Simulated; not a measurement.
Records of electronic-structure calculations.

### Lattice dynamics of HfSi (model cell, started as layered BN type)

It takes space group P6_3/mmc (No. 194, hexagonal). Conventional cell: a = 4.546 Å, b = 4.546 Å, c = 5.195 Å, α = 90.00°, β = 90.00°, γ = 120.00°. Nearest to Hf lie 5 Si at 2.60 to 2.62 Å. Nearest to Si lie 5 Hf at 2.60 to 2.62 Å. Farther neighbours are not listed.

```xyz
4
Lattice="4.5457 0.0000 0.0000 -2.2728 3.9367 0.0000 0.0000 0.0000 5.1947" Properties=species:S:1:pos:R:3 pbc="T T T"
Hf    0.0000    2.6244    1.2987
Hf    2.2728    1.3122    3.8960
Si    2.2728    1.3122    1.2987
Si    0.0000    2.6244    3.8960
```

* method: DFT PBEsol, scalar-relativistic, plane waves, norm-conserving pseudopotentials
* program: unnamed code
* settings of one run: cutoff 789.13 eV, 12×12×6 k-mesh, 2×2×2 q-mesh, Methfessel-Paxton occupations, smearing width 0.15 eV
* cost: 4 runs, 10 min in all on 4 threads of Arm Neoverse V1, shared host (the runs of this entry)
* notes: The structure was built from a prototype and need not be the compound’s stable phase. The program’s warnings: eigensolver not converged and phonon interpolation lacks quadrupole term. With no gap, or one that is small against the smearing, the frequencies hang on the k mesh and the smearing, most of all near Kohn anomalies. Spin-orbit coupling is left out, which can matter for the heavy elements here. A phonon run warned that its eigensolver left some bands unconverged in a pass. The starting cell was built on a prototype and not taken from a measurement, so the phase need not exist. These are harmonic frequencies at zero temperature: anharmonic shifts, linewidths and thermal expansion are left out.
* space group after relaxation (within 0.01 Å): P6_3/mmc
* volume per atom: 23.2 Å³
* electronic character: no gap on this mesh
* highest optical mode at the zone centre (no LO-TO term): 392 cm⁻¹
* lowest optical zone-centre mode: 79.9 cm⁻¹
* lowest mode on the q mesh (acoustic modes at Γ apart): 13.2 cm⁻¹
* highest frequency on the path or at a solved wavevector: 392 cm⁻¹
* zero-point energy per atom: 39.7 meV
* heat capacity at 300 K: 22.3 J/(mol atoms K)
* vibrational entropy at 300 K: 32.2 J/(mol atoms K)
* Debye temperature (second moment): 461 K
* imaginary modes on the 2×2×2 q mesh: none

The structure is a minimum as far as tested: no mode is imaginary at the 4 irreducible wavevectors of the 2×2×2 mesh, and the softest away from the acoustic zeros lies at 13 cm⁻¹. The optical modes at Γ span 80 to 392 cm⁻¹.

[Logs are printed without paths, hosts, clocks, repeated set-up lines and the standing remarks that a program may print on its own settings, such as how far it seeks lower states.]

[Hosts, paths, dates, database ids (printed as entryN), source tags and the programs' standing remarks are cut or masked in the printed files.]
